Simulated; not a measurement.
# Band gap of Si2MoN4 (MoSi2N4 type monolayer) from density functionals to GW

Aim: the gap of Si2MoN4 (MoSi2N4 type monolayer) at several levels of theory on one structure, with the time that each takes.

Main program and level: unnamed code; density functionals, hybrids and G0W0, plane waves, PAW.

**1. The structure**

The cell holds 7 atoms: 1 Mo, 4 N and 2 Si. Its edges and angles: a = 2.878 Å, b = 2.878 Å, c = 37.100 Å, α = 90.0°, β = 90.0°, γ = 120.0°. Vacuum lies along c.

The structure was relaxed with PBEsol-D3(BJ). At the settings of the band run the largest force is still 0.09 eV/Å. The runs that relaxed it are not among those shown. The default PAW set here is soft_2. Its files were made with PBE. The Coulomb interaction is cut off across the vacuum.

**2. PBEsol on the 9×9×1 mesh**

Levels along a band path and on the mesh show where this functional puts the band edges.

This step: DFT, PBEsol, plane waves, PAW.

Input file input.yaml:

```yaml
crystal:
  lattice:
    - [2.8779880095, 0.0, 0.0]
    - [-1.4389940048, 2.492410728, 0.0]
    - [0.0, 0.0, 37.1]
  atoms:
    - { symbol: Mo, position: [0.0, 0.0, 0.5] }
    - { symbol: "N", position: [0.3333333333, 0.6666666667, 0.5332616174] }
    - { symbol: "N", position: [0.3333333333, 0.6666666667, 0.4667383826] }
    - { symbol: Si, position: [0.3333333333, 0.6666666667, 0.5800330166] }
    - { symbol: Si, position: [0.3333333333, 0.6666666667, 0.4199669834] }
    - { symbol: "N", position: [0.6666666667, 0.3333333333, 0.593829207] }
    - { symbol: "N", position: [0.6666666667, 0.3333333333, 0.406170793] }
  periodic: [true, true, false]
kpoints:
  mp_grid: { grid: [9, 9, 1] }
  band_path:
    path:
      - [0, 0, 0]
      - [0.5, 0, 0]
      - [0.3333333333333, 0.3333333333333, 0]
      - [0, 0, 0]
    npoints: 10
hamiltonian:
  xc: pbesol
scf:
  occupations: { method: fermi_dirac, width: 0.02 }
  n_extra_bands: 6
output:
  eigenvalues: true
  forces: true
  stress: true
  write_density: true
  write_potential: true
  elf: true
  volumetric_format: npy
```

Started as:

```sh
$ dft run input.yaml --threads 4 --pin off --max-ram 17510MiB --backend cpu --events-out ev --progress --plain --runs-dir out
```

Numbers of over 12 decimals in the logs are rounded to 6 here.

Log:

```text
scf.n_extra_bands = 6 over 21 filled bands (N_el = 42.0): the run solves 27 bands
Engine: dft, aarch64-unknown-linux-gnu
Pseudopotentials: kind: paw
Pseudopotential: Mo, paw, valence charge 14, recommended cutoff 420 eV (normal), Mo.paw
Pseudopotential: N, paw, valence charge 5, recommended cutoff 420 eV (normal), N.paw
Pseudopotential: Si, paw, valence charge 4, recommended cutoff 420 eV (normal), Si.paw
Functional definition: PBEsol
  exchange = pbesol_x
  correlation = pbesol_c
Crystal: 7 atoms, lattice volume = 266.123 Å³
Basis set: ecut = 420 eV, 5223 PW (Γ), exchange–correlation on 40×40×500 points (8 copies of the dense FFT grid, shifted against one another)
Bands: 27, of which v1, the nominal top of the filled ones, is band 21 counted from 1 (20 counted from 0)
Symmetry: 12 space group operations
Space group: P-6m2 (ITA 187), of the structure as read, at distance tolerance 6.4e-5 Å
k-points: 12 of 81 (time reversal used)
Non-local potential: Mo, projectors of the file, l = 0: 3, l = 1: 2, l = 2: 2, l = 3: 1
Non-local potential: N, projectors of the file, l = 0: 2, l = 1: 2, l = 2: 1
Non-local potential: Si, projectors of the file, l = 0: 2, l = 1: 2, l = 2: 2
PAW form: soft (Blöchl's): semilocal exchange-correlation on the pseudo side does not see the compensation charge
PAW frozen core: Mo, regenerated for the run's functional, and the local potential with it (the file was generated under x = pbe(κ = 0.804, μ = 0.219515), c = pbe(β = 0.066725))
PAW frozen core: N, regenerated for the run's functional, and the local potential with it (the file was generated under x = pbe(κ = 0.804, μ = 0.219515), c = pbe(β = 0.066725))
PAW frozen core: Si, regenerated for the run's functional, and the local potential with it (the file was generated under x = pbe(κ = 0.804, μ = 0.219515), c = pbe(β = 0.066725))
PAW one-centre angular grid: Mo, 590 points (default); XC on 64 Gauss nodes
PAW one-centre angular grid: N, 110 points (default); XC on 64 Gauss nodes
PAW one-centre angular grid: Si, 110 points (default); XC on 64 Gauss nodes
Initial density: superposition of atomic densities (neutral atoms: chi_scale 0, normalization atom), corrected by the library's trained network
Initial wavefunctions: pseudopotential atomic-orbital guess
Functional: x = pbesol(κ = 0.804, μ = 0.123457), c = pbesol(β = 0.046)
SCF iter   1: F=—  HF=-7661.911880 eV  |F-HF|=—  |Δ(HF+E_count)|=         —  Δρ=6.81e-3  dr2=1.07e-1  ethr=1.77e-3  ⟨swp⟩=15.5  Hψ=2994  notcnv=0
preconditioner: auto → Resta (q_TF=auto, 2.006 Å⁻¹)  ε∞=2.3  [insulator: Δε(μ)=1.803 eV  Ē_g=11.518 eV  σ=0.020 eV  W_gap=1.00  n_scr=22 (ndim 8)  ℏωp=13.3 eV  f_vac=0.722  D(μ)=0.00/eV (n_scr^D=0)  ε∞_Penn≈2.3  vacuum switching on, ρ_ref=9.6e-3 e/Å³]
SCF iter   2: F=—  HF=-7661.888611 eV  |F-HF|=—  |Δ(HF+E_count)|=   2.33e-2  Δρ=2.45e-3  dr2=1.53e-2  ethr=2.54e-4  ⟨swp⟩=3.5  Hψ=884  notcnv=0  defer=22
SCF iter   3: F=—  HF=-7661.888694 eV  |F-HF|=—  |Δ(HF+E_count)|=   8.22e-5  Δρ=1.50e-3  dr2=6.11e-3  ethr=3.65e-5  ⟨swp⟩=3.6  Hψ=817  notcnv=0  defer=22
SCF iter   4: F=—  HF=-7661.888549 eV  |F-HF|=—  |Δ(HF+E_count)|=   1.44e-4  Δρ=6.68e-4  dr2=7.50e-4  ethr=1.45e-5  ⟨swp⟩=2.6  Hψ=503  notcnv=0  defer=22
SCF iter   5: F=—  HF=-7661.889095 eV  |F-HF|=—  |Δ(HF+E_count)|=   5.46e-4  Δρ=1.85e-4  dr2=1.10e-4  ethr=1.79e-6  ⟨swp⟩=3.2  Hψ=694  notcnv=0  defer=22
SCF iter   6: F=—  HF=-7661.889100 eV  |F-HF|=—  |Δ(HF+E_count)|=   4.77e-6  Δρ=5.97e-5  dr2=9.98e-6  ethr=2.63e-7  ⟨swp⟩=3.8  Hψ=734  notcnv=0  defer=22
SCF iter   7: F=—  HF=-7661.889118 eV  |F-HF|=—  |Δ(HF+E_count)|=   1.84e-5  Δρ=1.68e-5  dr2=1.27e-6  ethr=2.38e-8  ⟨swp⟩=3.5  Hψ=724  notcnv=0  defer=22
SCF iter   8: F=-7661.889119 eV  HF=-7661.889119 eV  |F-HF|=4.40e-9  |Δ(HF+E_count)|=   7.44e-7  Δρ=5.24e-6  dr2=7.72e-8  ethr=2.38e-10  ⟨swp⟩=26.9  Hψ=4489  notcnv=0
SCF 1 converged in 8 iterations: F = -7661.889119 eV  dr2 = 7.72e-8
[...]
NSCF: frozen V_eff on 31 k-points
WARN: The output density's exchange-correlation potential varies sharply where the density is thin. Do not read a vacuum level from v_tot or v_xc, or from such a field of the output density. On a cell that repeats whose density bears no net charge and no dipole along the vacuum's axis use v_es (v_loc + v_h of the components); under efield.dipole_correction with no amplitude use v_es + v_field, which holds any externa [...]
SCF converged after 8 iterations
Free energy (F): -7661.889119 eV
Harris-Foulkes:  -7661.889119 eV  (|F-HF|=4.40e-9)
Internal energy: -7661.889119 eV  (E = F + TS)
E sigma→0 (E₀):  -7661.889119 eV
Fermi energy:    -4.531934 eV
--- Per-component energies (eV) ---
  E_band       = -818.518652
  E_kinetic    = 1066.144828
  E_local      = -150354.076475  (includes V_loc(G=0)·N_el)
  E_nonlocal   = 374.764536
  E_hartree    = 74478.279932
  E_xc         = -536.059775
  E_vxc        = -634.396328  (∫ρ·V_xc dr)
  E_paw        = -4632.484822  (= ΣΔE_a)
  E_vpaw       = -227.534782  (= ΣTr[D̂ρ^β])
  E_aug_tail   = 0.000475  (compensation charges beyond the density's cutoff)
  E_ewald      = 71941.157365
  E_core_change = 0.384816  (= ΣΔE_core)
  E_smearing   = -0.000000  (= −TS)
  E_closure    = -0.000000  (closes the sum)
  Σ components = -7661.889119   (vs F -7661.889119, Δ=0.00e0)
--- Forces (eV/Å), atoms counted from 1 ---
  atom   1  Mo    -0.00000000     0.00000000     0.00000000
  atom   2  N     -0.00000000    -0.00000000     0.02007327
  atom   3  N     -0.00000000    -0.00000000    -0.02007327
  atom   4  Si    -0.00000000     0.00000000     0.08695196
  atom   5  Si    -0.00000000     0.00000000    -0.08695196
  atom   6  N      0.00000000    -0.00000000     0.03737388
  atom   7  N      0.00000000     0.00000000    -0.03737388
  max |Σ_I F_I| component: 6.11e-16 eV/Å
--- 2D stress c σ (N/m, compression-positive) ---
        3.289716       0.000000       0.000000
        0.000000       3.289716       0.000000
        0.000000       0.000000       0.000000
  P = ½ c Tr σ = 3.2897 N/m
--- Band table (eV; the first three rows and the last of 12) ---
  k-point 0: bands = [... 17 lower, -8.0686, -8.0686, -7.8030, -5.4148, -2.5558, -2.5558, -2.2547, -2.2547, ... 2 higher]
  k-point 1: bands = [... 17 lower, -8.3346, -8.3057, -7.5960, -5.6827, -2.7314, -2.6009, -2.3271, -1.9198, ... 2 higher]
  k-point 2: bands = [... 17 lower, -8.7366, -8.6512, -7.7292, -6.4327, -2.6590, -2.6450, -2.0428, -1.2105, ... 2 higher]
  k-point 11: bands = [... 17 lower, -8.5227, -8.0722, -7.7003, -5.7800, -3.6352, -1.2162, -0.3806, -0.2493, ... 2 higher]
```

Run time: 7.8 s. Hardware: 4 threads of Arm Neoverse V1, shared host; peak memory 0.57 GiB; 28 s of CPU time.

In the SCF lines HF is the Harris–Foulkes energy and dr2 the Hartree energy of the density residual, in eV; the loop may stop once dr2 is under the threshold and the program's other checks hold. Hψ counts applications of the Hamiltonian.

Numbers from this step:

* filled bands: 21
* gap: 1.780 eV
* valence top at: Γ
* conduction bottom at: K
* least direct gap: 2.145 eV
* cell height: 37.1 Å
* thickness between outer atoms: 6.962 Å
* ionisation potential (top face): 5.415 eV
* electron affinity (top face): 3.635 eV

Over mesh and path the gap is 1.780 eV, from k = Γ to k = (0.333, 0.333, 0.000). The least direct gap found is 2.145 eV, at k = (0.333, 0.333, 0.000). The program's warnings for this run: xc potential rough in thin density.

**3. PBEsol+SOC on the 9×9×1 mesh**

This run has two-component orbitals with spin-orbit coupling.

This step: DFT, PBEsol with spin-orbit coupling, plane waves, PAW.

input.yaml, as its differences from that of step 2:

```diff
@@ -17,8 +17,4 @@
   band_path:
-    path:
-      - [0, 0, 0]
-      - [0.5, 0, 0]
-      - [0.3333333333333, 0.3333333333333, 0]
-      - [0, 0, 0]
-    npoints: 10
+    path: [[0.0, 0.0, 0.0], [0.5, 0.0, 0.0], [0.3333333333, 0.3333333333, 0.0]]
+    npoints: 1
 hamiltonian:
@@ -26,4 +22,7 @@
 scf:
-  occupations: { method: fermi_dirac, width: 0.02 }
-  n_extra_bands: 6
+  occupations: { method: fixed }
+  n_extra_bands: 12
+magnetization:
+  noncollinear: true
+  spin_orbit: true
 output:
```

Log:

```text
[...]
non-collinear run that drives no moment, with spin-orbit: no starting moment large enough to seed its density (crystal.atoms[].spin), no starting occupations that ask for one, no magnetisation constraint and no magnetic field, so the semilocal B_xc is pinned to zero
Crystal: 7 atoms, lattice volume = 266.123 Å³
Basis set: ecut = 420 eV, 5223 PW (Γ), exchange–correlation on 40×40×500 points (8 copies of the dense FFT grid, shifted against one another)
Bands: 54, of which v1, the nominal top of the filled ones, is band 42 counted from 1 (41 counted from 0)
Symmetry: 12 space group operations + 12 with time reversal
[...]
k-points: 12 of 81 (time reversal used)
Projection manifold: j_resolved (fully-relativistic pseudo-atomic orbitals)
[...]
atom   3  N     -0.00000000     0.00000000    -0.02020019
  atom   4  Si    -0.00000000     0.00000000     0.08668104
  atom   5  Si    -0.00000000     0.00000000    -0.08668104
  atom   6  N      0.00000000     0.00000000     0.03736261
  atom   7  N     -0.00000000     0.00000000    -0.03736261
  max |Σ_I F_I| component: 6.57e-16 eV/Å
--- 2D stress c σ (N/m, compression-positive) ---
        3.285832       0.000000       0.000000
        0.000000       3.285832       0.000000
        0.000000       0.000000       0.000000
  P = ½ c Tr σ = 3.2858 N/m
--- Band table (eV; the first three rows and the last of 12) ---
  k-point 0: bands = [... 38 lower, -7.8041, -7.8041, -5.4152, -5.4152, -2.6053, -2.6053, -2.5152, -2.5152, ... 8 higher]
  k-point 1: bands = [... 38 lower, -7.5972, -7.5972, -5.6829, -5.6829, -2.7482, -2.7482, -2.5917, -2.5917, ... 8 higher]
  k-point 2: bands = [... 38 lower, -7.7299, -7.7299, -6.4324, -6.4324, -2.6979, -2.6979, -2.6123, -2.6123, ... 8 higher]
  k-point 11: bands = [... 38 lower, -7.7153, -7.6848, -5.8438, -5.7159, -3.6381, -3.6354, -1.3096, -1.1262, ... 8 higher]
[key lines of the parts left out:]
SCF converged after 11 iterations
Magnetization: |M| = 0.0000 μB,  M = (+0.0000, +0.0000, +0.0000) μB
Free energy (F): -7663.040285 eV
Fermi energy:    -5.415191 eV
```

Run time: 37 s. Hardware: 4 threads; peak memory 1.6 GiB.

Numbers from this step:

```
gap                             : 1.777 eV
valence top at                  : Γ
conduction bottom at            : K
least direct gap                : 2.078 eV
cell height                     : 37.1 Å
thickness between outer atoms   : 6.962 Å
ionisation potential (top face) : 5.415 eV
electron affinity (top face)    : 3.638 eV
```

Over mesh and listed points the gap is 1.777 eV, from k = Γ to k = (0.333, 0.333, 0.000). The least direct gap found is 2.078 eV, at k = (0.333, 0.333, 0.000). PBEsol+SOC against PBEsol: 1.777 − 1.780 = −0.003 eV, with the same mesh, set of files (read in its fully relativistic form for the spin-orbit run) and cutoff, and both edges at the same k points. The spin-orbit run sees mesh and listed points alone, so its gap is an upper bound: the coupling can move an edge off these points, the more so as this crystal has no centre of inversion, and the change over the zone, its sign included where it is small, is not known. The program's warnings for this run: xc potential rough in thin density.

**4. HSE06 on the 6×6×1 mesh**

HSE06 mixes in a quarter of exact exchange at short range.

This step: DFT, HSE06, plane waves, PAW.

input.yaml, as its differences from that of step 3:

```diff
@@ -15,3 +15,3 @@
 kpoints:
-  mp_grid: { grid: [9, 9, 1] }
+  mp_grid: { grid: [6, 6, 1] }
   band_path:
@@ -20,16 +20,7 @@
 hamiltonian:
-  xc: pbesol
+  xc: hse06
 scf:
   occupations: { method: fixed }
-  n_extra_bands: 12
-magnetization:
-  noncollinear: true
-  spin_orbit: true
+  n_extra_bands: 6
 output:
   eigenvalues: true
-  forces: true
-  stress: true
-  write_density: true
-  write_potential: true
-  elf: true
-  volumetric_format: npy
```

Log:

```text
[...]
davidson cushion auto → on  (no smearing: the cushion is to keep the highest requested band from converging to the state above it; pin scf.eigensolver.cushion to override)
Crystal: 7 atoms, lattice volume = 266.123 Å³
Basis set: ecut = 420 eV, 5223 PW (Γ)
Bands: 27, of which v1, the nominal top of the filled ones, is band 21 counted from 1 (20 counted from 0)
Symmetry: 12 space group operations
[...]
k-points: 7 of 36 (time reversal used)
[...]
k-point 0: bands = [... 17 lower, -8.8589, -8.8589, -8.6935, -5.9363, -2.1694, -2.1694, -1.7098, -1.7098, ... 2 higher]
  k-point 1: bands = [... 17 lower, -9.3910, -9.3818, -8.5326, -6.6292, -2.3533, -2.2714, -1.6717, -0.9743, ... 2 higher]
  k-point 2: bands = [... 17 lower, -9.6455, -8.8026, -8.5420, -7.3656, -2.1674, -2.1275, -1.6796, -0.6151, ... 2 higher]
  k-point 6: bands = [... 17 lower, -9.4145, -9.0501, -8.6105, -6.2348, -3.5871, -0.6811, 0.3110, 0.5182, ... 2 higher]
  the weakly bound empty levels are not read free of the cell's end (exact_exchange)
[key lines of the parts left out:]
Free energy (F): -7772.897071 eV
Fermi energy:    -5.936257 eV
```

It took 50 s on 4 threads; peak memory 3.3 GiB; 3.1 min of CPU time.

This step gave:

* gap: 2.349 eV
* valence top at: Γ
* conduction bottom at: K
* least direct gap: 2.648 eV
* ionisation potential (top face): 5.936 eV
* electron affinity (top face): 3.587 eV
* exact-exchange fraction: 0.25

Over mesh and listed points the gap is 2.349 eV, from k = Γ to k = (0.333, 0.333, 0.000). The least direct gap found is 2.648 eV, at k = (0.333, 0.333, 0.000). HSE06 against PBEsol: 2.349 − 1.780 = +0.569 eV. The runs also differ in mesh (9×9×1 and 6×6×1), so how much of this comes from the functional alone is not known.

(Part 1 of 2 ends here.)

[Paths, hosts, dates, memory and timing lines, banners, echoed tables and standing remarks are left out of the program output.]

[Logs are printed without paths, hosts, clocks, repeated set-up lines and the standing remarks that a program may print on its own settings, such as how far it seeks lower states.]

[Runs of the session that timed out or met a known fault of the program may be left out.]

[Cells called generated may have been cut or substituted from an entry of the Crystallography Open Database or the Materials Project.]

[Hosts, paths, dates, database ids (printed as entryN), source tags and the programs' standing remarks are cut or masked in the printed files.]
